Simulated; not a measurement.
# Stack of 1T-TaS2 under 1T-ZnBr2, unshifted in a perpendicular field, part 3 of 4

What dipole does a perpendicular field induce in the stack of 1T-TaS2 under 1T-ZnBr2, unshifted? A positive field points along +c.

Plane-wave DFT, PBEsol-D3(BJ), built-in PAW (the session's first sound run).

So far. Step 7 (Single point, field -0.2 V/Å): The dipole is -0.0969 e·Å, -0.111 e·Å from its value without field. Step 8 (Atoms held, field 0.35 V/Å): The dipole is 0.209 e·Å, 0.195 e·Å from its value without field.

### Step 9. Response, atoms held

This step: plane-wave DFT, PBEsol-D3(BJ), built-in PAW; response to a field along the normal, atoms held.

The dipoles give the slope, and the difference of two potentials shows where the field is screened.

Numbers from this step:

| Property | Result |
| --- | --- |
| equivalent conductor thickness p/(ε₀AE) | 9.753 Å |
| distance between the outer atoms | 8.898 Å |

Dipole of the cell against applied field:

```
applied field (V/Å)  dipole of the cell (e·Å)
             -0.200                   -0.0969
             -0.100                   -0.0414
              0.000                    0.0141
              0.100                    0.0696
              0.200                     0.125
              0.350                     0.209
```

Local field over the applied field, running mean. From the potentials at -0.1 and 0.1 V/Å; running mean over 2.5 Å. The local field over applied field by z:

```
z (Å)  local field over applied field
  4.5                           0.999
  5.0                           0.998
  5.5                           0.992
  6.0                           0.976
  6.5                           0.933
  7.0                           0.837
  7.5                           0.684
  8.0                           0.508
  8.5                           0.330
  9.0                           0.183
  9.5                          0.0951
 10.0                          0.0578
 10.5                          0.0462
 11.0                          0.0562
 11.5                          0.0884
 12.0                           0.152
 12.5                           0.228
 13.0                           0.272
 13.5                           0.277
 14.0                           0.246
 14.5                           0.184
 15.0                           0.139
 15.5                           0.130
 16.0                           0.133
 16.5                           0.133
 17.0                           0.134
 17.5                           0.144
 18.0                           0.210
 18.5                           0.346
 19.0                           0.522
 19.5                           0.699
 20.0                           0.849
 20.5                           0.941
 21.0                           0.980
 21.5                           0.994
 22.0                           0.998
 22.5                           0.999
```

Electrons, planar mean, per unit field. Induced electron density against z:

```
z (Å)  induced electron density (e/Å³ per V/Å)
  4.5                                   2.9e-6
  5.0                                   9.8e-6
  5.5                                   3.2e-5
  6.0                                   1.0e-4
  6.5                                   3.1e-4
  7.0                                   8.9e-4
  7.5                                  0.00221
  8.0                                  0.00365
  8.5                                  0.00245
  9.0                                   7.4e-4
  9.5                                   4.5e-4
 10.0                                  -7.0e-4
 10.5                                   1.8e-4
 11.0                                   4.6e-4
 11.5                                  -3.9e-4
 12.0                                  -6.5e-4
 12.5                                 -0.00220
 13.0                                 -0.00161
 13.5                                  0.00104
 14.0                                  0.00229
 14.5                                   9.8e-4
 15.0                                   3.3e-4
 15.5                                 -0.00120
 16.0                                  -9.2e-4
 16.5                                   3.6e-4
 17.0                                  0.00153
 17.5                                  -6.4e-5
 18.0                                  -8.0e-4
 18.5                                 -0.00267
 19.0                                 -0.00370
 19.5                                 -0.00208
 20.0                                  -8.0e-4
 20.5                                  -2.7e-4
 21.0                                  -8.4e-5
 21.5                                  -2.4e-5
 22.0                                  -6.9e-6
 22.5                                  -1.9e-6
```

By hand: between -0.1 and 0.1 V/Å the dipole changes by 0.1110 e·Å, a slope of 0.5552 e·Å²/V. A perfect conductor of thickness t has p = ε₀AEt, so t = 180.95 × 0.5552 / 10.301 = 9.75 Å (e/ε₀ = 180.95 V·Å, A in Å²).

The induced dipole is that of a conductor 9.75 Å thick.

### Step 10. Relaxing in the field, field 0.1 V/Å

This step: plane-wave DFT, PBEsol-D3(BJ), built-in PAW.

Now the atoms may follow the field. A weak field makes forces of meV/Å to tens of meV/Å, so the force tolerance is set well below the usual one.

Contents of input.yaml:

```yaml
crystal:
  lattice:
    - [3.4489063475, 0.0, 0.0]
    - [-1.7244531738, 2.9868405122, 0.0]
    - [0.0, 0.0, 26.8978351404]
  atoms:
    - { symbol: S, position: [0.6666666667, 0.3333333333, 0.3345994186] }
    - { symbol: Ta, position: [0.0, 0.0, 0.3894986341] }
    - { symbol: S, position: [0.3333333333, 0.6666666667, 0.4441083937] }
    - { symbol: Br, position: [0.6666666667, 0.3333333333, 0.5492475407] }
    - { symbol: Zn, position: [0.0, 0.0, 0.607201783] }
    - { symbol: Br, position: [0.3333333333, 0.6666666667, 0.6654005814] }
kpoints:
  mp_grid: { grid: [12, 12, 1] }
hamiltonian:
  xc: pbesol
  dispersion: d3bj
scf:
  occupations: { method: fermi_dirac, width: 0.05 }
  convergence: { dr2_threshold: 1.0e-10 }
efield:
  axis: 3
  dipole_correction: true
  ramp_position: 0.9591
  ramp_width: 0.0874
  amplitude: 0.1
relax:
  f_tol: 0.001
  max_steps: 60
output:
  write_potential: true
  write_density: true
  volumetric_format: npy
```

On the command line:

```sh
$ dft run input.yaml --threads 4 --pin off --max-ram 12288MiB --backend cpu --events-out ev --progress --plain --runs-dir out
```

Numbers of over 12 decimals in the logs are rounded to 6 here.

What it wrote:

```text
[...]
Crystal: 6 atoms, lattice volume = 277.084 Å³
Basis set: ecut = 420 eV, 5381 PW (Γ), exchange–correlation on 48×48×360 points (8 copies of the dense FFT grid, shifted against one another)
Bands: 32, of which v1, the nominal top of the filled ones, is band 26 counted from 1 (25 counted from 0)
Symmetry: 6 space group operations
[...]
k-points: 19 of 144 (time reversal used)
[...]
SCF iter   1: F=—  HF=-20337.881255 eV  |F-HF|=—  |Δ(HF+E_count)|=         —  Δρ=2.62e-2  dr2=2.91e0  ethr=3.10e-3  p=0.063 e·Å  D=4.09e-2 V/Å  ΔV_dip=-1.10 eV  dr2_dipole=4.91e-3  V_vac-E_F(+/−)=6.42/5.14 eV  ⟨swp⟩=13.3  Hψ=3928  notcnv=0
[...]
SCF iter  14: F=-20336.996147 eV  HF=-20336.996147 eV  |F-HF|=4.77e-10  |Δ(HF+E_count)|=   2.54e-9  Δρ=9.55e-8  dr2=4.64e-11  ethr=1.00e-12  p=0.070 e·Å  D=4.55e-2 V/Å  ΔV_dip=-1.22 eV  dr2_dipole=6.13e-12  V_vac-E_F(+/−)=5.62/4.46 eV  ⟨swp⟩=8.6  Hψ=3797  notcnv=0
SCF 1 converged in 14 iterations: F = -20336.996147 eV  dr2 = 4.64e-11
[...]
relax step   1: F+E_penalty+E_count = -20336.99614682 eV  Δ(F+E_penalty+E_count) = +0.000e0 eV  max|allowed force component| = 3.744e-2 eV/Å  Δτ_max = 0.0000 Å  (14 SCF iters, accepted)
[...]
SCF iter   9: F=-20336.996207 eV  HF=-20336.996207 eV  |F-HF|=1.42e-10  |Δ(HF+E_count)|=   1.47e-9  Δρ=4.14e-8  dr2=6.69e-12  ethr=1.00e-12  p=0.071 e·Å  D=4.63e-2 V/Å  ΔV_dip=-1.25 eV  dr2_dipole=2.79e-13  V_vac-E_F(+/−)=5.60/4.46 eV  ⟨swp⟩=8.0  Hψ=3751  notcnv=0
SCF 2 converged in 9 iterations: F = -20336.996207 eV  dr2 = 6.69e-12
relax step   2: F+E_penalty+E_count = -20336.99620739 eV  Δ(F+E_penalty+E_count) = -6.057e-5 eV  max|allowed force component| = 6.801e-3 eV/Å  Δτ_max = 0.0036 Å  (9 SCF iters, accepted)
SCF iter   1: F=—  HF=-20336.996319 eV  |F-HF|=—  |Δ(HF+E_count)|=         —  Δρ=2.91e-4  dr2=1.65e-4  ethr=1.02e-5  p=0.071 e·Å  D=4.63e-2 V/Å  ΔV_dip=-1.25 eV  dr2_dipole=5.81e-6  V_vac-E_F(+/−)=5.60/4.46 eV  ⟨swp⟩=2.4  Hψ=1444  notcnv=0  defer=19
[...]
SCF iter   9: F=-20336.996201 eV  HF=-20336.996201 eV  |F-HF|=6.44e-10  |Δ(HF+E_count)|=   1.64e-9  Δρ=9.84e-8  dr2=1.91e-11  ethr=1.00e-12  p=0.071 e·Å  D=4.65e-2 V/Å  ΔV_dip=-1.25 eV  dr2_dipole=1.05e-12  V_vac-E_F(+/−)=5.60/4.46 eV  ⟨swp⟩=8.0  Hψ=3729  notcnv=0
SCF 3 converged in 9 iterations: F = -20336.996201 eV  dr2 = 1.91e-11
relax step   3: F+E_penalty+E_count = -20336.99620126 eV  Δ(F+E_penalty+E_count) = +6.131e-6 eV  max|allowed force component| = 7.692e-3 eV/Å  Δτ_max = 0.0060 Å  (9 SCF iters, rejected (line search))
[...]
relax step   4: F+E_penalty+E_count = -20336.99617829 eV  Δ(F+E_penalty+E_count) = +2.910e-5 eV  max|allowed force component| = 2.487e-2 eV/Å  Δτ_max = 0.0030 Å  (9 SCF iters, rejected (line search))
[...]
relax step   5: F+E_penalty+E_count = -20336.99621490 eV  Δ(F+E_penalty+E_count) = -7.515e-6 eV  max|allowed force component| = 2.753e-3 eV/Å  Δτ_max = 0.0015 Å  (8 SCF iters, accepted)
SCF iter   1: F=—  HF=-20336.996290 eV  |F-HF|=—  |Δ(HF+E_count)|=         —  Δρ=5.20e-5  dr2=5.01e-6  ethr=3.11e-7  p=0.071 e·Å  D=4.64e-2 V/Å  ΔV_dip=-1.25 eV  dr2_dipole=4.77e-8  V_vac-E_F(+/−)=5.60/4.46 eV  ⟨swp⟩=2.1  Hψ=1307  notcnv=0  defer=18
[...]
SCF iter   7: F=-20336.996217 eV  HF=-20336.996217 eV  |F-HF|=1.32e-9  |Δ(HF+E_count)|=   1.80e-9  Δρ=1.42e-7  dr2=6.39e-11  ethr=1.00e-12  p=0.071 e·Å  D=4.64e-2 V/Å  ΔV_dip=-1.25 eV  dr2_dipole=1.06e-11  V_vac-E_F(+/−)=5.60/4.46 eV  ⟨swp⟩=7.6  Hψ=4274  notcnv=0
SCF 6 converged in 7 iterations: F = -20336.996217 eV  dr2 = 6.39e-11
relax step   6: F+E_penalty+E_count = -20336.99621668 eV  Δ(F+E_penalty+E_count) = -1.775e-6 eV  max|allowed force component| = 1.120e-4 eV/Å  Δτ_max = 0.0010 Å  (7 SCF iters, accepted)
[...]
the band table was solved once a step of the walk had ended and its energy, with any forces and stress, was formed, with the checks that follow a solve (3498 applications of the Hamiltonian). They found nothing against the state; the energy, forces and stress were not computed again (output.eigenvalues in the input reference)
[...]
SCF converged after 7 iterations
Free energy (F): -20336.996217 eV
[...]
Internal energy: -20336.982963 eV  (E = F + TS)
E sigma→0 (E₀):  -20336.989590 eV
Entropy (-TS):   -0.013254 eV (-2.209 meV/atom)
Fermi energy:    1.021115 eV
Dipole field:    D = 0.046421 V/Å  (p = 0.071082 e·Å, saw-weighted, corrected)
Work function:   not extracted (applied field tilts the vacuum); planar V_es + V_field profile in the machine report
[...]
--- Forces (eV/Å), atoms counted from 1 ---
  atom   1  S     -0.00000000     0.00000000    -0.00008519
  atom   2  Ta     0.00000000     0.00000000    -0.00011239
  atom   3  S      0.00000000     0.00000000    -0.00008458
  atom   4  Br     0.00000000     0.00000000     0.00008909
  atom   5  Zn     0.00000000    -0.00000000     0.00011075
  atom   6  Br    -0.00000000    -0.00000000     0.00007984
  max |Σ_I F_I| component: 2.47e-6 eV/Å
--- Band table (eV; the first three rows and the last of 19) ---
  k-point 0: bands = [... 22 lower, -0.2183, 0.0032, 0.0032, 0.9375, 0.9375, 1.6835, 3.8095, 4.9962, ... 2 higher]
  k-point 1: bands = [... 22 lower, -0.5491, -0.3932, -0.2211, 1.0552, 1.3474, 1.9231, 4.0567, 4.6628, ... 2 higher]
  k-point 2: bands = [... 22 lower, -0.8766, -0.6684, -0.3346, 0.8809, 1.9499, 2.3761, 4.0938, 4.6761, ... 2 higher]
  k-point 18: bands = [... 22 lower, -2.3704, -1.6609, -1.5142, 1.9393, 2.6205, 2.6486, 3.5625, 5.1207, ... 2 higher]
--- Relaxed structure (6 steps of the walk, 4 accepted, 0 SCFs on fresh bases) ---
  F+E_penalty+E_count = -20336.99621668 eV   max|allowed force component| = 1.120e-4 eV/Å
  atoms:
    - { symbol: S, position: [0.666667, 0.333333, 0.334604] }
    - { symbol: Ta, position: [0, 0, 0.389535] }
    - { symbol: S, position: [0.333333, 0.666667, 0.444121] }
    - { symbol: Br, position: [0.666667, 0.333333, 0.549194] }
    - { symbol: Zn, position: [0, 0, 0.607267] }
    - { symbol: Br, position: [0.333333, 0.666667, 0.665335] }
```

It took 24 s on 4 threads of Arm Neoverse V1, shared host; peak memory 0.63 GiB; 93 s of CPU time.

Hardly anything moved in the relaxation; the energy changed by under 0.2 meV an atom.

Numbers from this step:

```yaml
energy_at_zero_smearing: -20336.9896 eV
dipole_along_the_normal: 0.07108 e·Å
```

The relaxation took 6 steps and lowered the energy by 7.0e-5 eV; the largest force on the free atoms ends at 1.1e-4 eV/Å.

The dipole is 0.0711 e·Å, 0.0570 e·Å from its value without field.

### Step 11. Relaxing in the field, field -0.1 V/Å

The opposite sign, again from the field-free geometry; the difference of the two cancels what relaxes without a field.

input.yaml, as its differences from that of step 10:

```diff
@@ -25,3 +25,3 @@
   ramp_width: 0.0874
-  amplitude: 0.1
+  amplitude: -0.1
 relax:
```

What it wrote:

```text
[...]
Crystal: 6 atoms, lattice volume = 277.084 Å³
Basis set: ecut = 420 eV, 5381 PW (Γ), exchange–correlation on 48×48×360 points (8 copies of the dense FFT grid, shifted against one another)
Bands: 32, of which v1, the nominal top of the filled ones, is band 26 counted from 1 (25 counted from 0)
Symmetry: 6 space group operations
[...]
k-points: 19 of 144 (time reversal used)
[...]
F+E_penalty+E_count = -20336.99338617 eV   max|allowed force component| = 5.938e-5 eV/Å
  atoms:
    - { symbol: S, position: [0.666667, 0.333333, 0.334548] }
    - { symbol: Ta, position: [0, 0, 0.389417] }
    - { symbol: S, position: [0.333333, 0.666667, 0.444053] }
    - { symbol: Br, position: [0.666667, 0.333333, 0.549349] }
    - { symbol: Zn, position: [0, 0, 0.607183] }
    - { symbol: Br, position: [0.333333, 0.666667, 0.665506] }
[key lines of the parts left out:]
SCF converged after 7 iterations
Free energy (F): -20336.993386 eV
Fermi energy:    1.114148 eV
Dipole field:    D = -0.027924 V/Å  (p = -0.042758 e·Å, saw-weighted, corrected)
```

It took 26 s on 4 threads; peak memory 0.63 GiB; 1.7 min of CPU time.

No atom moved by 0.005 Å in the relaxation.

Numbers from this step:

* energy at zero smearing: -20336.9868 eV
* dipole along the normal: -0.04276 e·Å

The relaxation took 6 steps and lowered the energy by 7.1e-5 eV; the largest force on the free atoms ends at 5.9e-5 eV/Å.

The dipole is -0.0428 e·Å, -0.0568 e·Å from its value without field.

### Step 12. Response, atoms relaxed

This step: plane-wave DFT, PBEsol-D3(BJ), built-in PAW; response to a field along the normal, atoms relaxed.

The same analysis on the two relaxed runs holds the ionic part too; their mesh is coarser, so small differences from the held value can come from that.

This step gave:

```yaml
equivalent_conductor_thickness_p_eps_0ae: 9.998 Å
distance_between_the_outer_atoms: 8.902 Å
```

Table of dipole of the cell by applied field:

```
applied field (V/Å)  dipole of the cell (e·Å)
            -0.1000                   -0.0428
             0.1000                    0.0711
```

Local field over the applied field, running mean. From the potentials at -0.1 and 0.1 V/Å; running mean over 2.5 Å. The local field over applied field by z:

z (Å), local field over applied field and a bar from the least value:
```
      4.5      0.999 ##############################
      5.0      0.998 ##############################
      5.5      0.993 ##############################
      6.0      0.978 #############################
      6.5      0.942 #############################
      7.0      0.877 ###########################
      7.5      0.711 #######################
      8.0      0.532 ###################
      8.5      0.403 ###############
      9.0      0.244 ############
      9.5     -0.034 #####
     10.0     -0.038 #####
     10.5     -0.011 #####
     11.0     -0.066 ####
     11.5     -0.039 #####
     12.0      0.211 ###########
     12.5      0.230 ###########
     13.0      0.119 #########
     13.5      0.319 #############
     14.0      0.484 #################
     14.5      0.306 #############
     15.0      0.173 ##########
     15.5      0.158 #########
     16.0     -0.180 #
     16.5     -0.230 
     17.0      0.089 ########
     17.5      0.195 ##########
     18.0      0.287 #############
     18.5      0.569 ###################
     19.0      0.607 ####################
     19.5      0.555 ###################
     20.0      0.735 ########################
     20.5      0.921 ############################
     21.0      0.976 #############################
     21.5      0.993 ##############################
     22.0      0.998 ##############################
     22.5      0.999 ##############################
```

The induced electron density oscillates, so the rows of the table below give means over windows of 1 Å about each position, cut where the curve ends. Its maxima inside the range that stand out by 2 % of the span (Å: e/Å³ per V/Å): 7.8: 0.00191, 11.1: 0.0167, 14.0: 0.0124, 16.6: 0.0440. Its minima: 10.0: -0.0173, 12.3: 8.6e-4, 16.1: -0.0436, 18.7: -0.0144.

Electrons, planar mean, per unit field. Induced electron density against z; means over each step:

z (Å), induced electron density (e/Å³ per V/Å) and a bar from the least value:
```
        5     0.0000 #############
        6     0.0001 #############
        7     0.0009 ##############
        8     0.0010 ##############
        9    -0.0014 ############
       10    -0.0097 ######
       11     0.0094 #####################
       12     0.0016 ###############
       13     0.0022 ###############
       14     0.0086 ####################
       15    -0.0033 ###########
       16    -0.0170 
       17     0.0211 ##############################
       18    -0.0026 ###########
       19    -0.0094 ######
       20    -0.0013 ############
       21    -0.0001 #############
       22     0.0000 #############
```

The induced dipole is that of a conductor 10.00 Å thick.

[end of part 3 of 4]

[Logs are printed without paths, hosts, clocks, repeated set-up lines and the standing remarks that a program may print on its own settings, such as how far it seeks lower states.]

[Hosts, paths, dates, database ids (printed as entryN), source tags and the programs' standing remarks are cut or masked in the printed files.]

[Maps of the electrostatic potential energy from the program leave out the sawtooth potential of an applied field or a dipole correction, so their vacuum need not be flat; planar profiles and work functions include it.]
